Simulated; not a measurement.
In doubt: masses and optical values from hybrid runs of this build are listed as unsure (in some of the runs), which bears on the screening that GW takes from such a start.

System: MoS2 (2H monolayer).

The cell holds 3 atoms: 1 Mo and 2 S. Cell: a = 3.117 Å, b = 3.117 Å, c = 29.500 Å, α = 90.0°, β = 90.0°, γ = 120.0°. Vacuum lies along c.

```xyz
3
Lattice="3.1168 0.0000 0.0000 -1.5584 2.6992 0.0000 0.0000 0.0000 29.5000" Properties=species:S:1:pos:R:3
Mo    0.0000    1.7995   14.7500
S     1.5584    0.8997   16.3144
S     1.5584    0.8997   13.1856
```

The structure was relaxed with PBEsol-D3(BJ). The runs that relaxed it are not among those shown. PAW set soft_1, made with PBE.

Gaps computed with an electronic-structure code without a self-energy: HSE06 2.39 eV.

Q: Estimate the G0W0@HSE06 gap with 9×9×1 mesh, 223 empty bands, screening to 54 eV, default PAW files.

About 2.92 eV: on its mesh the run moves the gap from 2.39 eV by +0.52 eV. Bands and cutoff are finite, so the gap is not at the basis limit. The miss can reach some tenths of an eV and take either sign; the mesh is an error of its own. The mesh in the plane is coarse for a sheet; gap and any exciton binding can still move on denser ones. The many-body steps are scalar-relativistic: spin-orbit coupling is not in them.

Run times and hardware (HSE06, MoS2, 3 atoms, k-mesh 9×9×1, cutoff 420 eV), all on 1 × NVIDIA H100 80GB HBM3 (shared by up to 6 runs) with 3 threads of AMD EPYC 7R13 (Zen 3), shared host:

| run | empty bands | screening cutoff | frequencies | wall time |
| --- | --- | --- | --- | --- |
| SCF and bands | – | – | – | 42 s |
| G0W0 | 223 | 54 eV | contour deformation | 66 s |

[Paths, hosts, dates, memory and timing lines, banners, echoed tables and standing remarks are left out of the program output.]

[Logs are printed without paths, hosts, clocks, repeated set-up lines and the standing remarks that a program may print on its own settings, such as how far it seeks lower states.]

[Runs of the session that timed out or met a known fault of the program may be left out.]

[Cells called generated may have been cut or substituted from an entry of the Crystallography Open Database or the Materials Project.]

[Hosts, paths, dates, database ids (printed as entryN), source tags and the programs' standing remarks are cut or masked in the printed files.]
